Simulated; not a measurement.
# Au in Cu(111), 2x2: scattering by a point defect

Wanted: the reflection from a plane of defects, Au in Cu(111), 2x2, and the resistivity it implies.

Program: an electronic-structure code. Level of theory: plane-wave DFT, PBE, PAW files; ballistic transport by layer matching (Landauer), zero bias; PAW set soft_1, in the first sound run; inputs show where later runs differ. Results are calculated unless marked as measured.

Report form: the programs' logs are mostly left out.

### Step 1. The starting structure

The cell holds 44 atoms: 43 Cu and 1 Au. Cell: a = 5.112 Å, b = 5.112 Å, c = 23.005 Å, α = 86.8°, β = 93.2°, γ = 120.0°. It derives from Cu. Regions: lead, 24 atoms (24 Cu); scattering region, 20 atoms (19 Cu and 1 Au). The structure is stacked along c, and the current runs across the ab planes.

### Step 2. Transmission at ideal sites

The defect sits in one plane of the supercell, all atoms on ideal sites; the layers about the cell's end are the lead. The mesh across the current, 12×12, is finer than the density's, because channels open and close sharply across the zone. Energies from -0.1 to 0.1 eV in steps of 0.05 eV are too few for the program's thermal sum, so it prints no conductance; for a metal the transmission near the Fermi level serves, at a fraction of the cost.

File input.yaml:

```yaml
crystal:
  lattice:
    - [5.1123254594, 0.0, 0.0]
    - [-2.5561627297, 4.4274037203, 0.0]
    - [-1.2780813649, 0.73790062, 22.9580794202]
  atoms:
    - { symbol: Cu, position: [0.0075757576, 0.9924242424, 0.0454545455] }
    - { symbol: Cu, position: [0.0075757576, 0.4924242424, 0.0454545455] }
    - { symbol: Cu, position: [0.5075757576, 0.9924242424, 0.0454545455] }
    - { symbol: Cu, position: [0.5075757576, 0.4924242424, 0.0454545455] }
    - { symbol: Cu, position: [0.1893939394, 0.3106060606, 0.1363636364] }
    - { symbol: Cu, position: [0.1893939394, 0.8106060606, 0.1363636364] }
    - { symbol: Cu, position: [0.6893939394, 0.3106060606, 0.1363636364] }
    - { symbol: Cu, position: [0.6893939394, 0.8106060606, 0.1363636364] }
[... 32 atom lines left out ...]
    - { symbol: Cu, position: [0.3257575758, 0.1742424242, 0.9545454545] }
    - { symbol: Cu, position: [0.3257575758, 0.6742424242, 0.9545454545] }
    - { symbol: Cu, position: [0.8257575758, 0.1742424242, 0.9545454545] }
    - { symbol: Cu, position: [0.8257575758, 0.6742424242, 0.9545454545] }
kpoints:
  mp_grid: { grid: [5, 5, 1] }
hamiltonian:
  xc: pbe
  pseudopotentials: { kind: paw, paw: { folder: soft_1 } }
scf:
  occupations: { method: fermi_dirac, width: 0.1 }
output:
  transmission: { leads: [[0, 4]], kmesh: [12, 12], e_range: [-0.1, 0.1], de: 0.05 }
  write_potential: true
  write_density: true
  volumetric_format: npy
  elf: true
```

Run with:

```bash
$ dft run input.yaml --threads 4 --pin off --max-ram 15360MiB --backend cpu --events-out ev --progress --plain --runs-dir out
```

Wall time 4.7 min (4 threads of Arm Neoverse V2, shared host); peak memory 5.1 GiB; 17 min of CPU time.

This step gave:

- free energy: -298033.7627 eV
- energy at zero smearing: -298033.4948 eV
- Fermi energy: 16.68 eV
- cell area: 22.63 Å²
- transmission per spin nearest the Fermi level: 3.051
- open channels per spin nearest the Fermi level: 3.146
- step of the lead's potential: 2.8 meV

Per spin. The transmission, zone mean by energy, zero at the Fermi level:

```
energy (eV)  transmission, zone mean
    -0.1000                     3.03
    -0.0500                     3.04
     0.0000                     3.05
     0.0500                     3.03
     0.1000                     3.06
```

Per spin. Table of open channels, zone mean, lead by energy, zero at the Fermi level:

```
energy (eV)  open channels, zone mean, lead
    -0.1000                            3.15
    -0.0500                            3.15
     0.0000                            3.15
     0.0500                            3.12
     0.1000                            3.15
```

Transmission over k1 and k2. At 0.0000 eV from the Fermi level.

Ten even steps from '_' (2.88) to '@' (3.83):
```
__++________++__________
____##......##__________
____..@@....@@..________
____....______....______
____....________....____
==++##@@__________@@##++
______....________....__
________....______....__
__________..@@....@@..__
____________##......##__
____________++________++
==__________==__________
```
Columns: k1 (b1) from -0.5 to 0.417; rows upwards: k2 (b2) from -0.5 to 0.417.

Open channels over k1 and k2. At 0.0000 eV from the Fermi level.

Values, 12 rows by 12 columns:
```
3.00 4.00 3.00 3.00 3.00 3.00 4.00 3.00 3.00 3.00 3.00 3.00
3.00 3.00 4.00 3.00 3.00 3.00 4.00 3.00 3.00 3.00 3.00 3.00
3.00 3.00 3.00 4.00 3.00 3.00 4.00 3.00 3.00 3.00 3.00 3.00
3.00 3.00 3.00 3.00 3.00 3.00 3.00 3.00 3.00 3.00 3.00 3.00
3.00 3.00 3.00 3.00 3.00 3.00 3.00 3.00 3.00 3.00 3.00 3.00
4.00 4.00 4.00 4.00 3.00 3.00 3.00 3.00 3.00 4.00 4.00 4.00
3.00 3.00 3.00 3.00 3.00 3.00 3.00 3.00 3.00 3.00 3.00 3.00
3.00 3.00 3.00 3.00 3.00 3.00 3.00 3.00 3.00 3.00 3.00 3.00
3.00 3.00 3.00 3.00 3.00 3.00 4.00 3.00 3.00 4.00 3.00 3.00
3.00 3.00 3.00 3.00 3.00 3.00 4.00 3.00 3.00 3.00 4.00 3.00
3.00 3.00 3.00 3.00 3.00 3.00 4.00 3.00 3.00 3.00 3.00 4.00
4.00 3.00 3.00 3.00 3.00 3.00 4.00 3.00 3.00 3.00 3.00 3.00
```
Columns: k1 (b1) from -0.5 to 0.417; rows upwards: k2 (b2) from -0.5 to 0.417.

Electrostatic potential energy in the ca plane at fractional y = 0.083, with atoms of Au and Cu within 0.2 Å of it. With pseudopotentials it is smooth inside the atoms' cores, unlike the true potential.

Values in eV, 8 rows by 16 columns, each cell a mean:
```
 17  17 -18 -14  16  17  18  17 -14 -34  15  18  18  16   5 -32
 17  17 -22 -14  15  15  17  15   2  -9  15  12  13  -4  15   9
 16  17  10  12   0  -1  11   7  15  13  13   5  10 -10  15   8
 15  17  14  13   3   4  15  12   0 -15  14  15  17  13   6 -34
 17  17 -18 -14  16  17  18  17 -16 -30  12  18  18  16   5 -32
 17  17 -22 -14  15  15  17  15  -4 -14  13  12  13  -4  15   9
 16  17  10  12   0  -1  11   7  15  13  13   5  10 -10  15   8
 15  17  14  13   3   4  15  13   5 -10  15  15  17  13   6 -34
```
Columns run along c (16.0 Å, from fractional 0.11 to 0.80 of the cell; values clipped at the 3rd and 97th percentile), rows up along a (5.1 Å). Atoms in or near the plane, at fractional coordinates: Au at (0.50, 0.42), Cu at (0.50, 0.92), Cu at (0.77, 0.46), Cu at (0.77, 0.96).

Valence density in the ca plane at fractional y = 0.083, with atoms of Au and Cu within 0.2 Å of it. It is the smooth field of the valence electrons, not physical close to the nuclei.

Ten steps, logarithmic in the rise over the least value, from '0' (0 e/Å³) to '9' (49 e/Å³), each cell a mean:
```
00000025531000000000000489620000000000003786
00000148851000000000000489620000000000001453
00000047841000000000000245300000000122100110
00000024420011100001100011000011000243100000
00000001100023310012100001000011000233100111
00000000000024310011100123210011000011001353
00000001100012100000001355420000000000003796
00000025531000000000002467631000000000003786
00000148851000000000002466531000000000001453
00000047841000000000001355410000000122100110
00000024420011100001100122100011000243100000
00000001100023310012100000000011000233100111
00000000000024310011100011100011000011001353
00000001100012100000000246310000000000003796
```
Columns run along c (16.0 Å, from fractional 0.11 to 0.80 of the cell), rows up along a (5.1 Å). Atoms in or near the plane, at fractional coordinates: Au at (0.50, 0.42), Cu at (0.50, 0.92), Cu at (0.77, 0.46), Cu at (0.77, 0.96).

ELF in the ca plane at fractional y = 0.083, with atoms of Au and Cu within 0.2 Å of it. It is the smooth field of the valence electrons, not physical close to the nuclei.

Ten even steps from '0' (0.15) to '9' (0.76), each cell a mean:
```
11111000000110001111210048101221111111200141
11111003400121111111210036001111111000100000
11111002200110001110110000001000010000010000
11111000000000001100001000010000010000001101
10001100001000000000001111110000010000001000
10000111111000000000001233321000010000010000
10001100000000001100012456532100111001100151
11111000000110011111122589642211111111200141
11111003400121111111122579642111111000100000
11111002200110001100112455431000010000010000
11111000000000001100001233211000010000001101
10001100001000000000001111110000010000001000
10000111111000000000001000001000010000010000
10001100000000001100010000001111111001100151
```
Columns run along c (16.0 Å, from fractional 0.11 to 0.80 of the cell), rows up along a (5.1 Å). Atoms in or near the plane, at fractional coordinates: Au at (0.50, 0.42), Cu at (0.50, 0.92), Cu at (0.77, 0.46), Cu at (0.77, 0.96).

Over the solved energies the transmission per spin lies between 3.03 and 3.06, out of 3.14 channels of the lead on average (up to 3.15).

### Step 3. Resistance at ideal sites

This step: plane-wave DFT, PBE, PAW files; ballistic transport by layer matching (Landauer), zero bias; area resistance of the defect plane and resistivity an atomic per cent; PAW set soft_1.

This step gave:

```yaml
area_resistance: 0.02910 fΩ m²
t_over_the_leads_mean_channel_count: 0.9697
resistivity_per_at_scaled_from_this_dense_plane_with_the_factor_3_over_4_for_isotropic_scattering: 0.4183 µΩ cm
```

Averaged over the energies near the Fermi level, 97.0 % of the channels pass, which makes 0.0291 fΩ m².

By hand, with T and the leads' channels N averaged over the energies near the Fermi level: RA = A (h/2e²)(1/T − 1/N) = 22.63×10⁻²⁰ m² × 12 906 Ω × (1/3.042 − 1/3.137) = 0.0291 fΩ m². Per atomic per cent: RA × A / V_atom × 0.01 × 3/4 = 0.418 µΩ cm, with the host's V_atom = 11.81 Å³.

### Step 4. Relaxing the neighbours

The neighbours of the defect are let go while the lead's layers stay on their sites, since a lead must repeat to 0.01 Å.

This step: plane-wave DFT, PBE, PAW files; relaxation with the lead's layers held; PAW set soft_1.

Edit input.yaml of step 2 so:

```diff
@@ -57,7 +57,6 @@
   occupations: { method: fermi_dirac, width: 0.1 }
-output:
-  transmission: { leads: [[0, 4]], kmesh: [12, 12], e_range: [-0.1, 0.1], de: 0.05 }
-  write_potential: true
-  write_density: true
-  volumetric_format: npy
-  elf: true
+relax:
+  f_tol: 0.03
+  max_steps: 40
+  constraints:
+    - { sites: [0, 1, 2, 3, 4, 5, 6, 7, 8, 9, 10, 11, 32, 33, 34, 35, 36, 37, 38, 39, 40, 41, 42, 43] }
```

Wall time 3.2 min (4 threads); peak memory 5.4 GiB; 13 min of CPU time.

The steps of the relaxation:

| step | energy less that of the first step (eV) | largest force component (eV/Å) |
| --- | --- | --- |
| 1 | 0.0000 | 0.5587 |
| 2 | -0.1093 | 0.2747 |
| 3 | -0.1452 | 0.0191 |
| 4 | -0.1452 | 0.0192 |

Forces are held to the 4 operations that the run works with; a distortion that breaks them can't arise in this run.

The atoms that moved most (Å):

```csv
atom,dx,dy,dz,length
Cu25,-0.019,-0.010,0.072,0.075
Cu28,0.000,0.021,0.072,0.075
Cu18,0.000,-0.021,-0.072,0.075
Cu19,0.019,0.010,-0.072,0.075
Cu27,0.018,-0.010,0.072,0.075
Cu17,-0.018,0.010,-0.072,0.075
Cu32,0.000,0.000,0.036,0.036
Cu14,0.000,0.000,-0.036,0.036
```

This step gave:

- free energy: -298033.9080 eV
- energy at zero smearing: -298033.6410 eV

The largest force component on a free atom ends at 0.019 eV/Å, under the tolerance of 0.03, after 4 steps.

### Step 5. Transmission after relaxation, relaxed yes

The transmission is solved again on the relaxed atoms.

This step: plane-wave DFT, PBE, PAW files; ballistic transport by layer matching (Landauer), zero bias; PAW set soft_1.

File input.yaml:

```yaml
crystal:
  lattice:
    - [5.1123254594, 0.0, 0.0]
    - [-2.5561627297, 4.4274037203, 0.0]
    - [-1.2780813649, 0.73790062, 22.9580794202]
  atoms:
    - { symbol: Cu, position: [0.0075757576, 0.9924242424, 0.0454545455] }
    - { symbol: Cu, position: [0.0075757576, 0.4924242424, 0.0454545455] }
    - { symbol: Cu, position: [0.5075757576, 0.9924242424, 0.0454545455] }
    - { symbol: Cu, position: [0.5075757576, 0.4924242424, 0.0454545455] }
    - { symbol: Cu, position: [0.1893939394, 0.3106060606, 0.1363636364] }
    - { symbol: Cu, position: [0.1893939394, 0.8106060606, 0.1363636364] }
    - { symbol: Cu, position: [0.6893939394, 0.3106060606, 0.1363636364] }
    - { symbol: Cu, position: [0.6893939394, 0.8106060606, 0.1363636364] }
[... 32 atom lines left out ...]
    - { symbol: Cu, position: [0.3257575758, 0.1742424242, 0.9545454545] }
    - { symbol: Cu, position: [0.3257575758, 0.6742424242, 0.9545454545] }
    - { symbol: Cu, position: [0.8257575758, 0.1742424242, 0.9545454545] }
    - { symbol: Cu, position: [0.8257575758, 0.6742424242, 0.9545454545] }
kpoints:
  mp_grid: { grid: [5, 5, 1] }
hamiltonian:
  xc: pbe
  pseudopotentials: { kind: paw, paw: { folder: soft_1 } }
scf:
  occupations: { method: fermi_dirac, width: 0.1 }
output:
  transmission:
    leads: [[0, 4]]
    kmesh: [10, 10]
    e_range: [-0.05, 0.05]
    de: 0.05
  write_potential: true
  write_density: true
  volumetric_format: npy
```

It took 3.6 min on 4 threads; peak memory 5.1 GiB.

Numbers from this step:

```yaml
transmission_per_spin_nearest_the_fermi_level: 3.077
open_channels_per_spin_nearest_the_fermi_level: 3.21
step_of_the_lead_s_potential: 4.7 meV
```

Per spin. The transmission, zone mean by energy, zero at the Fermi level:

| energy (eV) | transmission, zone mean |
| --- | --- |
| -0.0500 | 3.06 |
| 0.0000 | 3.08 |
| 0.0500 | 3.09 |

Transmission over k1 and k2. At 0.0000 eV from the Fermi level.

Ten even steps from '0' (2.95) to '9' (3.88):
```
0300030000
0060060000
0009090000
0000000000
2369000963
0000000000
0000090900
0000060060
0000030003
2000020000
```
Columns: k1 (b1) from -0.5 to 0.4; rows upwards: k2 (b2) from -0.5 to 0.4.

Over the solved energies the transmission per spin lies between 3.06 and 3.09, out of 3.21 channels of the lead on average (up to 3.21).

### Step 6. Resistance after relaxation

This step: plane-wave DFT, PBE, PAW files; ballistic transport by layer matching (Landauer), zero bias; area resistance of the defect plane and resistivity an atomic per cent; PAW set soft_1.

This step gave:

```
area resistance                                                                                 : 0.03974 fΩ m²
T over the leads' mean channel count                                                            : 0.9582
resistivity per at.% scaled from this dense plane, with the factor 3/4 for isotropic scattering : 0.5712 µΩ cm
```

Averaged over the energies near the Fermi level, 95.8 % of the channels pass, which makes 0.0397 fΩ m², against 0.0291 on ideal sites.

### Step 7. Outcome

```json
{
 "share of channels that pass, rigid": "0.970",
 "area resistance, rigid": "0.0291 fΩ m²",
 "resistivity per at.% from the area resistance, times 3/4, rigid": "0.418 µΩ cm",
 "share of channels that pass, relaxed": "0.958",
 "area resistance, relaxed": "0.0397 fΩ m²",
 "resistivity per at.% from the area resistance, times 3/4, relaxed": "0.571 µΩ cm"
}
```

What this shows: The plane of defects adds 0.040 fΩ m². Scaled to one atomic per cent that is 0.76 µΩ cm as it stands and 0.57 with the factor 3/4 for isotropic scattering on a spherical Fermi surface. These are rough estimates of the dilute value, not bounds. One Au in each 2x2 cell reflects 4.2 % of the lead's channels. The relaxed cell differs by 37 % in resistance; between the two runs the lead's own channel count goes from 3.14 to 3.21, so sampling may have a part in it. The defects form a dense periodic sheet that scatters coherently, unlike a dilute random alloy. T and N are means over the solved energies nearest the Fermi level. Spin-orbit coupling is left out, which matters for Au.

[Logs are printed without paths, hosts, clocks, repeated set-up lines and the standing remarks that a program may print on its own settings, such as how far it seeks lower states.]

[Hosts, paths, dates, database ids (printed as entryN), source tags and the programs' standing remarks are cut or masked in the printed files.]
